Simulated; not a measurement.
# Se on Ta(110): change of the work function, part 2 of 4

Wanted: Δφ(θ) for Se/Ta(110), starting from the shortbridge site.

Plane-wave DFT, PBE, built-in PAW (the session's first sound run).

So far, work function, upper face (eV): step 2 (the clean slab) 4.76.

**3. Adsorbate added, k-mesh 6×6×1, coverage 0.25 ML**

System of this step: Se/Ta(110). The cell holds 17 atoms: 16 Ta and 1 Se. Cell: a = 5.733 Å, b = 5.733 Å, c = 27.622 Å, α = 90.0°, β = 90.0°, γ = 70.5°. Vacuum lies along c.

The clean slab as it ended is repeated in the plane and the adsorbate is set on one face; the cell's size fixes the coverage, and the k-mesh shrinks with it to keep the sampling density about even. Adsorbate and upper layers relax, since the dipole depends on the height.

The input, input.yaml:

```yaml
crystal:
  lattice:
    - [4.6810468914, -3.31, 0.0]
    - [4.6810468914, 3.31, 0.0]
    - [0.0, 0.0, 27.6215117134]
  atoms:
    - { symbol: Ta, position: [0.0, 0.0, 0.3258329991] }
    - { symbol: Ta, position: [0.25, 0.25, 0.4105685295] }
    - { symbol: Ta, position: [0.0, 0.0, 0.4954787697] }
    - { symbol: Ta, position: [0.25, 0.25, 0.5769026569] }
    - { symbol: Ta, position: [0.0, 0.5, 0.3258329991] }
    - { symbol: Ta, position: [0.25, 0.75, 0.4105685295] }
    - { symbol: Ta, position: [0.0, 0.5, 0.4954787697] }
    - { symbol: Ta, position: [0.25, 0.75, 0.5769026569] }
    - { symbol: Ta, position: [0.5, 0.0, 0.3258329991] }
    - { symbol: Ta, position: [0.75, 0.25, 0.4105685295] }
    - { symbol: Ta, position: [0.5, 0.0, 0.4954787697] }
    - { symbol: Ta, position: [0.75, 0.25, 0.5769026569] }
    - { symbol: Ta, position: [0.5, 0.5, 0.3258329991] }
    - { symbol: Ta, position: [0.75, 0.75, 0.4105685295] }
    - { symbol: Ta, position: [0.5, 0.5, 0.4954787697] }
    - { symbol: Ta, position: [0.75, 0.75, 0.5769026569] }
    - { symbol: Se, position: [0.0, 0.25, 0.6741670009] }
kpoints:
  mp_grid: { grid: [6, 6, 1] }
hamiltonian:
  xc: pbe
scf:
  occupations: { method: fermi_dirac, width: 0.1 }
  convergence: { dr2_threshold: 1.0e-08 }
efield:
  axis: 3
  dipole_correction: true
  ramp_position: 0.97
  ramp_width: 0.06
relax:
  f_tol: 0.02
  max_steps: 60
  constraints: [{ sites: [0, 1, 4, 5, 8, 9, 12, 13] }]
output:
  bader: true
  dos: { projected: true, e_range: [-8, 4] }
  write_potential: true
  write_density: true
  volumetric_format: npy
  elf: true
```

On the command line:

```sh
$ dft run input.yaml --threads 4 --pin off --max-ram 12288MiB --backend cpu --events-out ev --progress --plain --runs-dir out
```

Numbers of over 12 decimals in the logs are rounded to 6 here.

Log:

```text
[...]
Crystal: 17 atoms, lattice volume = 855.950 Å³
Basis set: ecut = 420 eV, 16753 PW (Γ), exchange–correlation on 80×80×384 points (8 copies of the dense FFT grid, shifted against one another)
Bands: 135, of which v1, the nominal top of the filled ones, is band 112 counted from 1 (111 counted from 0)
Symmetry: 2 space group operations
[...]
k-points: 20 of 36
[...]
SCF iter   1: F=—  HF=-164377.689100 eV  |F-HF|=—  |Δ(HF+E_count)|=         —  Δρ=8.00e-3  dr2=1.46e1  ethr=1.77e-3  p=-0.123 e·Å  D=-2.60e-2 V/Å  ΔV_dip=0.72 eV  dr2_dipole=2.60e0  V_vac-E_F(+/−)=5.66/4.94 eV  ⟨swp⟩=9.8  Hψ=13265  notcnv=0
[...]
SCF iter  10: F=-164377.309170 eV  HF=-164377.309170 eV  |F-HF|=6.98e-9  |Δ(HF+E_count)|=   2.47e-8  Δρ=2.49e-7  dr2=6.18e-10  ethr=4.46e-12  p=-0.117 e·Å  D=-2.48e-2 V/Å  ΔV_dip=0.68 eV  dr2_dipole=6.76e-11  V_vac-E_F(+/−)=5.47/4.79 eV  ⟨swp⟩=10.0  Hψ=17769  notcnv=0
SCF 1 converged in 10 iterations: F = -164377.309170 eV  dr2 = 6.18e-10
[...]
relax step   1: F+E_penalty+E_count = -164377.30917026 eV  Δ(F+E_penalty+E_count) = +0.000e0 eV  max|allowed force component| = 3.352e0 eV/Å  Δτ_max = 0.0000 Å  (10 SCF iters, accepted)
[...]
SCF iter   9: F=-164378.177059 eV  HF=-164378.177059 eV  |F-HF|=2.33e-8  |Δ(HF+E_count)|=   1.94e-7  Δρ=7.70e-7  dr2=9.64e-9  ethr=4.46e-12  p=-0.068 e·Å  D=-1.45e-2 V/Å  ΔV_dip=0.40 eV  dr2_dipole=4.68e-11  V_vac-E_F(+/−)=5.19/4.79 eV  ⟨swp⟩=13.6  Hψ=22986  notcnv=0
SCF 2 converged in 9 iterations: F = -164378.177059 eV  dr2 = 9.64e-9
relax step   2: F+E_penalty+E_count = -164378.17705901 eV  Δ(F+E_penalty+E_count) = -8.679e-1 eV  max|allowed force component| = 2.785e0 eV/Å  Δτ_max = 0.1949 Å  (9 SCF iters, accepted)
SCF iter   1: F=—  HF=-164378.717578 eV  |F-HF|=—  |Δ(HF+E_count)|=         —  Δρ=3.56e-3  dr2=5.42e-1  ethr=2.39e-3  p=-0.068 e·Å  D=-1.45e-2 V/Å  ΔV_dip=0.40 eV  dr2_dipole=2.42e-2  V_vac-E_F(+/−)=5.19/4.79 eV  ⟨swp⟩=4.6  Hψ=5211  notcnv=0  defer=14
[...]
SCF iter  10: F=-164378.662256 eV  HF=-164378.662256 eV  |F-HF|=7.01e-9  |Δ(HF+E_count)|=   3.18e-8  Δρ=3.12e-7  dr2=1.69e-9  ethr=4.46e-12  p=-0.024 e·Å  D=-5.02e-3 V/Å  ΔV_dip=0.14 eV  dr2_dipole=8.51e-11  V_vac-E_F(+/−)=4.93/4.79 eV  ⟨swp⟩=14.2  Hψ=20238  notcnv=0
SCF 3 converged in 10 iterations: F = -164378.662256 eV  dr2 = 1.69e-9
relax step   3: F+E_penalty+E_count = -164378.66225601 eV  Δ(F+E_penalty+E_count) = -4.852e-1 eV  max|allowed force component| = 9.940e-1 eV/Å  Δτ_max = 0.1950 Å  (10 SCF iters, accepted)
[...]
relax step   4: F+E_penalty+E_count = -164378.77330440 eV  Δ(F+E_penalty+E_count) = -1.110e-1 eV  max|allowed force component| = 3.154e-1 eV/Å  Δτ_max = 0.1948 Å  (9 SCF iters, accepted)
[...]
relax step   5: F+E_penalty+E_count = -164378.77994965 eV  Δ(F+E_penalty+E_count) = -6.645e-3 eV  max|allowed force component| = 5.381e-2 eV/Å  Δτ_max = 0.0323 Å  (9 SCF iters, accepted)
SCF iter   1: F=—  HF=-164378.782768 eV  |F-HF|=—  |Δ(HF+E_count)|=         —  Δρ=7.87e-4  dr2=4.10e-2  ethr=2.85e-4  p=-0.006 e·Å  D=-1.32e-3 V/Å  ΔV_dip=0.04 eV  dr2_dipole=2.85e-3  V_vac-E_F(+/−)=4.84/4.80 eV  ⟨swp⟩=2.1  Hψ=3819  notcnv=0  defer=4
[...]
SCF iter   8: F=-164378.781650 eV  HF=-164378.781650 eV  |F-HF|=1.22e-8  |Δ(HF+E_count)|=   3.81e-8  Δρ=3.48e-7  dr2=2.90e-9  ethr=4.46e-12  p=-0.006 e·Å  D=-1.21e-3 V/Å  ΔV_dip=0.03 eV  dr2_dipole=3.02e-11  V_vac-E_F(+/−)=4.83/4.80 eV  ⟨swp⟩=12.6  Hψ=20105  notcnv=0
SCF 6 converged in 8 iterations: F = -164378.781650 eV  dr2 = 2.90e-9
relax step   6: F+E_penalty+E_count = -164378.78164978 eV  Δ(F+E_penalty+E_count) = -1.700e-3 eV  max|allowed force component| = 1.451e-2 eV/Å  Δτ_max = 0.0122 Å  (8 SCF iters, accepted)
NSCF: frozen V_eff on 20 k-points
the band table was solved once a step of the walk had ended and its energy, with any forces and stress, was formed, with the checks that follow a solve (11827 applications of the Hamiltonian). They found nothing against the state; the energy, forces and stress were not computed again (output.eigenvalues in the input reference)
WARN: The output density's exchange-correlation potential varies sharply where the density is thin. Do not read a vacuum level from v_tot or v_xc, or from such a field of the output density. On a cell that repeats whose density bears no net charge and no dipole along the vacuum's axis use v_es (v_loc + v_h of the components); under efield.dipole_correction with no amplitude use v_es + v_field, which holds any externa [...]
SCF converged after 8 iterations
Free energy (F): -164378.781650 eV
[...]
Internal energy: -164378.063877 eV  (E = F + TS)
E sigma→0 (E₀):  -164378.422763 eV
Entropy (-TS):   -0.717773 eV (-42.222 meV/atom)
Fermi energy:    3.617185 eV
Dipole field:    D = -0.001203 V/Å  (p = -0.005691 e·Å, saw-weighted, corrected)
Work function:   Φ+ = 4.8341 eV   Φ− = 4.8009 eV
[...]
--- Forces (eV/Å), atoms counted from 1 ---
  atom   1  Ta     0.02567453     0.00281056     0.40733530
  atom   2  Ta    -0.00133354     0.03320518    -0.37245687
  atom   3  Ta    -0.00287314     0.00122681    -0.00222706
  atom   4  Ta     0.01451199    -0.00173213     0.00995481
  atom   5  Ta    -0.02567453    -0.00281056     0.40733530
  atom   6  Ta    -0.00934245     0.07883287    -0.40820080
  atom   7  Ta     0.00287314    -0.00122681    -0.00222706
  atom   8  Ta     0.00355514     0.00198284    -0.00416209
  atom   9  Ta     0.01981255     0.00093740     0.37684924
  atom  10  Ta     0.00133354    -0.03320518    -0.37245687
  atom  11  Ta    -0.00702088     0.00806241    -0.00341186
  atom  12  Ta    -0.01451199     0.00173213     0.00995481
  atom  13  Ta    -0.01981255    -0.00093740     0.37684924
  atom  14  Ta     0.00934245    -0.07883287    -0.40820080
  atom  15  Ta     0.00702088    -0.00806241    -0.00341186
  atom  16  Ta    -0.00355514    -0.00198284    -0.00416209
  atom  17  Se     0.00000000    -0.00000000    -0.00737269
  max |Σ_I F_I| component: 1.14e-5 eV/Å
--- Band table (eV; the first three rows and the last of 20) ---
  k-point 0: bands = [... 108 lower, 3.7376, 3.7662, 3.8624, 4.0051, 4.1399, 4.2035, 4.6812, 4.8089, ... 19 higher]
  k-point 1: bands = [... 108 lower, 3.5123, 3.6388, 3.7079, 3.8869, 3.9876, 4.2402, 4.4074, 4.4124, ... 19 higher]
  k-point 2: bands = [... 108 lower, 3.2639, 3.3439, 3.4258, 3.4618, 3.5598, 3.6110, 3.6491, 3.7896, ... 19 higher]
  k-point 19: bands = [... 108 lower, 3.4628, 3.5025, 3.7325, 3.7476, 3.7747, 3.7774, 3.9458, 3.9645, ... 19 higher]
--- Relaxed structure (6 steps of the walk, 6 accepted, 0 SCFs on fresh bases) ---
  F+E_penalty+E_count = -164378.78164978 eV   max|allowed force component| = 1.451e-2 eV/Å
  atoms:
    - { symbol: Ta, position: [0.0, 0.0, 0.325833] }
    - { symbol: Ta, position: [0.25, 0.25, 0.410569] }
    - { symbol: Ta, position: [0.00346948, -0.00155323, 0.496449] }
    - { symbol: Ta, position: [0.264024, 0.237924, 0.578636] }
    - { symbol: Ta, position: [-5.551115123125783e-17, 0.5, 0.325833] }
    - { symbol: Ta, position: [0.25, 0.75, 0.410569] }
    - { symbol: Ta, position: [-0.00346948, 0.501553, 0.496449] }
    - { symbol: Ta, position: [0.258202, 0.734666, 0.577874] }
    - { symbol: Ta, position: [0.5, -5.551115123125783e-17, 0.325833] }
    - { symbol: Ta, position: [0.75, 0.25, 0.410569] }
    - { symbol: Ta, position: [0.503775, -0.00254675, 0.494086] }
    - { symbol: Ta, position: [0.735976, 0.262076, 0.578636] }
    - { symbol: Ta, position: [0.5, 0.5, 0.325833] }
    - { symbol: Ta, position: [0.75, 0.75, 0.410569] }
    - { symbol: Ta, position: [0.496225, 0.502547, 0.494086] }
    - { symbol: Ta, position: [0.741798, 0.765334, 0.577874] }
    - { symbol: Se, position: [-2.7755575615628914e-17, 0.25, 0.653005] }
--- Bader charges: 17 sites ---
  site symbol  charge [e]  shift [e]
     0     Ta     -0.1014     0.0000
     1     Ta      0.1010     0.0000
     2     Ta      0.1164     0.0000
     3     Ta      0.2284     0.0010
     4     Ta     -0.1014     0.0000
     5     Ta      0.0904     0.0000
     6     Ta      0.1164     0.0000
     7     Ta      0.0054     0.0000
     8     Ta     -0.1060     0.0000
     9     Ta      0.1010     0.0000
    10     Ta      0.0745     0.0000
    11     Ta      0.2284     0.0010
    12     Ta     -0.1060     0.0000
    13     Ta      0.0904     0.0000
    14     Ta      0.0745     0.0000
    15     Ta      0.0054     0.0000
    16     Se     -0.8173     0.0020
  estimated error of the sums over rays = 8.2e-4 e
```

Wall time 8.9 min (4 threads of Arm Neoverse V1, shared host); peak memory 3.7 GiB.

Step by step:

```csv
step,energy less that of the first step (eV),largest force component (eV/Å)
1,0.0000,3.3520
2,-0.8679,2.7846
3,-1.3531,0.9940
4,-1.4641,0.3154
5,-1.4708,0.0538
6,-1.4725,0.0145
```

Forces are held to the 2 operations that the run works with; a distortion that breaks them can't arise in this run.

The atoms that moved most (Å):

```csv
atom,dx,dy,dz,length
Se17,0.000,0.000,-0.585,0.585
Ta4,0.009,-0.086,0.048,0.099
Ta12,-0.009,0.086,0.048,0.099
Ta16,0.033,0.078,0.027,0.089
Ta8,-0.033,-0.078,0.027,0.089
Ta11,0.006,-0.021,-0.038,0.044
Ta15,-0.006,0.021,-0.038,0.044
Ta7,-0.009,0.017,0.027,0.033
```

Final coordinates:

```cif
data_structure
_symmetry_space_group_name_H-M 'P 1'
_symmetry_Int_Tables_number 1
_cell_length_a 5.7331
_cell_length_b 5.7331
_cell_length_c 27.6215
_cell_angle_alpha 90.000
_cell_angle_beta 90.000
_cell_angle_gamma 70.529
_cell_volume 855.95
loop_
_atom_site_label
_atom_site_type_symbol
_atom_site_fract_x
_atom_site_fract_y
_atom_site_fract_z
_atom_site_occupancy
Ta1 Ta 0.00000 0.00000 0.32583 1
Ta2 Ta 0.25000 0.25000 0.41057 1
Ta3 Ta 0.00347 0.99845 0.49645 1
Ta4 Ta 0.26402 0.23792 0.57864 1
Ta5 Ta 0.00000 0.50000 0.32583 1
Ta6 Ta 0.25000 0.75000 0.41057 1
Ta7 Ta 0.99653 0.50155 0.49645 1
Ta8 Ta 0.25820 0.73467 0.57787 1
Ta9 Ta 0.50000 0.00000 0.32583 1
Ta10 Ta 0.75000 0.25000 0.41057 1
Ta11 Ta 0.50378 0.99745 0.49409 1
Ta12 Ta 0.73598 0.26208 0.57864 1
Ta13 Ta 0.50000 0.50000 0.32583 1
Ta14 Ta 0.75000 0.75000 0.41057 1
Ta15 Ta 0.49622 0.50255 0.49409 1
Ta16 Ta 0.74180 0.76533 0.57787 1
Se17 Se 0.00000 0.25000 0.65301 1
```

Numbers from this step:

* energy at zero smearing: -164378.4228 eV
* work function, upper face: 4.834 eV
* work function, lower face: 4.801 eV
* dipole along the normal: -0.005691 e·Å
* step between the vacuum levels: 0.03324 eV

Running mean over 2.341 Å of the planar mean; the ramp of the sawtooth is left out. Electron's electrostatic potential energy less the Fermi level against z:

```csv
z (Å),electron's electrostatic potential energy less the Fermi level (eV)
4,4.80
5,4.78
6,4.61
7,2.95
8,-5.19
9,-10.1
10,-10.0
11,-9.99
12,-9.98
13,-9.96
14,-10.1
15,-10.5
16,-10.3
17,-6.05
18,1.19
19,3.36
20,4.60
21,4.82
22,4.83
23,4.83
24,4.83
```

The density of states has structure finer than the step of the table below, so its rows give means over 0.25 eV, whole bins alone (the curve runs from -8 to 1.98 eV). Peaks (eV: height): -2.950: 22.2, -1.410: 43.3, -1.170: 30.7, -1.080: 37.2, -1.020: 43.2, -0.720: 28.5, -0.300: 31.2.

Density of states against energy, zero at the Fermi level; means over each step:

```csv
energy (eV),density of states (states/eV a cell)
-7.75,0
-7.50,0.0911
-7.25,0.885
-7.00,0.864
-6.75,0.965
-6.50,0.962
-6.25,1.60
-6.00,2.41
-5.75,2.38
-5.50,2.59
-5.25,1.58
-5.00,3.69
-4.75,4.42
-4.50,6.04
-4.25,7.88
-4.00,13.4
-3.75,11.3
-3.50,13.5
-3.25,15.2
-3.00,17.9
-2.75,15.4
-2.50,13.9
-2.25,13.1
-2.00,10.2
-1.75,7.31
-1.50,28.2
-1.25,27.2
-1.00,28.2
-0.75,25.5
-0.50,23.1
-0.25,27.4
0.00,22.3
0.25,16.8
0.50,11.8
0.75,10.2
1.00,12.5
1.25,11.9
1.50,11.2
1.75,12.2
```

Projected DOS per atom over height of the atomic layer and energy from the Fermi level. Layers: Ta4 Ta4 Ta4 Ta4 Se from below.

Ten even steps from '_' (0.00 states/eV) to '@' (1.98 states/eV), each cell a mean:
```
==::::==..
--::::==::
==::::--..
==::--==__
%%++++##..
@@******..
@@######::
##@@@@**..
::::::::--
--::--==@@
==++====**
--++==--%%
::------%%
..::----==
..........
______..__
__________
__________
__________
__________
__________
__________
```
Columns: height of the atomic layer (Å) from 9 to 18.0 (not evenly spaced); rows upwards: energy from the Fermi level (eV) from -7.96 to 1.95.

ELF in the ca plane at fractional y = 0.238, with atoms of Ta and Se within 0.2 Å of it. It is the smooth field of the valence electrons, not physical close to the nuclei.

Ten even steps from '0' (0.00) to '9' (0.86), each cell a mean:
```
33453222345433345432237864799863100000000000
33432476424433354246535898999752100000000000
34534766733543453477763689987531000000000000
45535723743554553572483356664310000000000000
45533767633554552476672122221100000000000000
44542465324544453246641111000000000000000000
44554223356543455333333210000000000000000000
34554333456433355433333321000000000000000000
33442344335433344235531110000000000000000000
34433677623433453377762111110000000000000000
45534734743544553672483245543210000000000000
45534744733555563574573578886421000000000000
45532677524544564367744899999742000000000000
44542233235543455333336876899863100000000000
34555333456533345543357742699963100000000000
```
Columns run along c (16.0 Å, from fractional 0.33 to 0.91 of the cell), rows up along a (5.7 Å). Atoms in or near the plane, at fractional coordinates: Ta at (0.41, 0.25), Ta at (0.58, 0.26), Ta at (0.41, 0.75), Ta at (0.58, 0.74), Se at (0.65, 0.00).

Electrostatic potential energy in the ca plane at fractional y = 0.238, with atoms of Ta and Se within 0.2 Å of it. With pseudopotentials it is smooth inside the atoms' cores, unlike the true potential.

Ten even steps from '0' (-57 eV) to '9' (8 eV), each cell a mean:
```
88999877899988899988888677768999999999999999
89998544689998999865568766689999999999999999
99986200368999998620147888899999999999999999
99985100268999998500026899999999999999999999
99986301379999998520037999999999999999999999
99998645689999999754468999999999999999999999
89999888899998999987789999999999999999999999
88999888999988899988889999999999999999999999
88998766789988999865678999999999999999999999
99987422479999998631147999999999999999999999
99985100268999998500026899999999999999999999
99986100268999998510037899999999999999999999
99987422579999998743358876789999999999999999
89998766899999999877788667669999999999999999
88999988999988899998888678768999999999999999
```
Columns run along c (16.0 Å, from fractional 0.33 to 0.91 of the cell; values clipped at the 3rd and 97th percentile), rows up along a (5.7 Å). Atoms in or near the plane, at fractional coordinates: Ta at (0.41, 0.25), Ta at (0.58, 0.26), Ta at (0.41, 0.75), Ta at (0.58, 0.74), Se at (0.65, 0.00).

Valence density in the ca plane at fractional y = 0.238, with atoms of Ta and Se within 0.2 Å of it. It is the smooth field of the valence electrons, not physical close to the nuclei.

Ten steps, logarithmic in the rise over the least value, from '0' (0 e/Å³) to '9' (33 e/Å³), each cell a mean:
```
11111111111111111111112378631000000000000000
11111344211111111133322234321000000000000000
11112555421111111355542111110000000000000000
11113555521111111355552100000000000000000000
11112455421111111355541000000000000000000000
11111233211111111134421000000000000000000000
11111111111111111112210000000000000000000000
11111111111111111111110000000000000000000000
11111232211111111123320000000000000000000000
11112455421111111245541000000000000000000000
11113555521111111355552100000000000000000000
11113555521111111355542111100000000000000000
11112454311111111244432223210000000000000000
11111122111111111112212357521000000000000000
11111111111111111111112489831000000000000000
```
Columns run along c (16.0 Å, from fractional 0.33 to 0.91 of the cell), rows up along a (5.7 Å). Atoms in or near the plane, at fractional coordinates: Ta at (0.41, 0.25), Ta at (0.58, 0.26), Ta at (0.41, 0.75), Ta at (0.58, 0.74), Se at (0.65, 0.00).

The relaxation took 6 steps and lowered the energy by 1.5 eV; the largest force on the free atoms ends at 0.015 eV/Å.

By hand: a sheet of dipoles makes a step −p/(ε₀A) in the electron's potential. With e/ε₀ = 180.95 V·Å, p = -0.005691 e·Å and A = 30.99 Å², that is −180.95 × (-0.005691) / 30.99 = +0.033 eV, and the two vacuum levels of the run differ by +0.033 eV.

The covered face has 4.83 eV, +0.07 eV against the clean one; the bare back face has moved by -0.02 eV, a measure of how thin the slab is.

[end of part 2 of 4]

[Logs are printed without paths, hosts, clocks, repeated set-up lines and the standing remarks that a program may print on its own settings, such as how far it seeks lower states.]

[Hosts, paths, dates, database ids (printed as entryN), source tags and the programs' standing remarks are cut or masked in the printed files.]

[Maps of the electrostatic potential energy from the program leave out the sawtooth potential of an applied field or a dipole correction, so their vacuum need not be flat; planar profiles and work functions include it.]
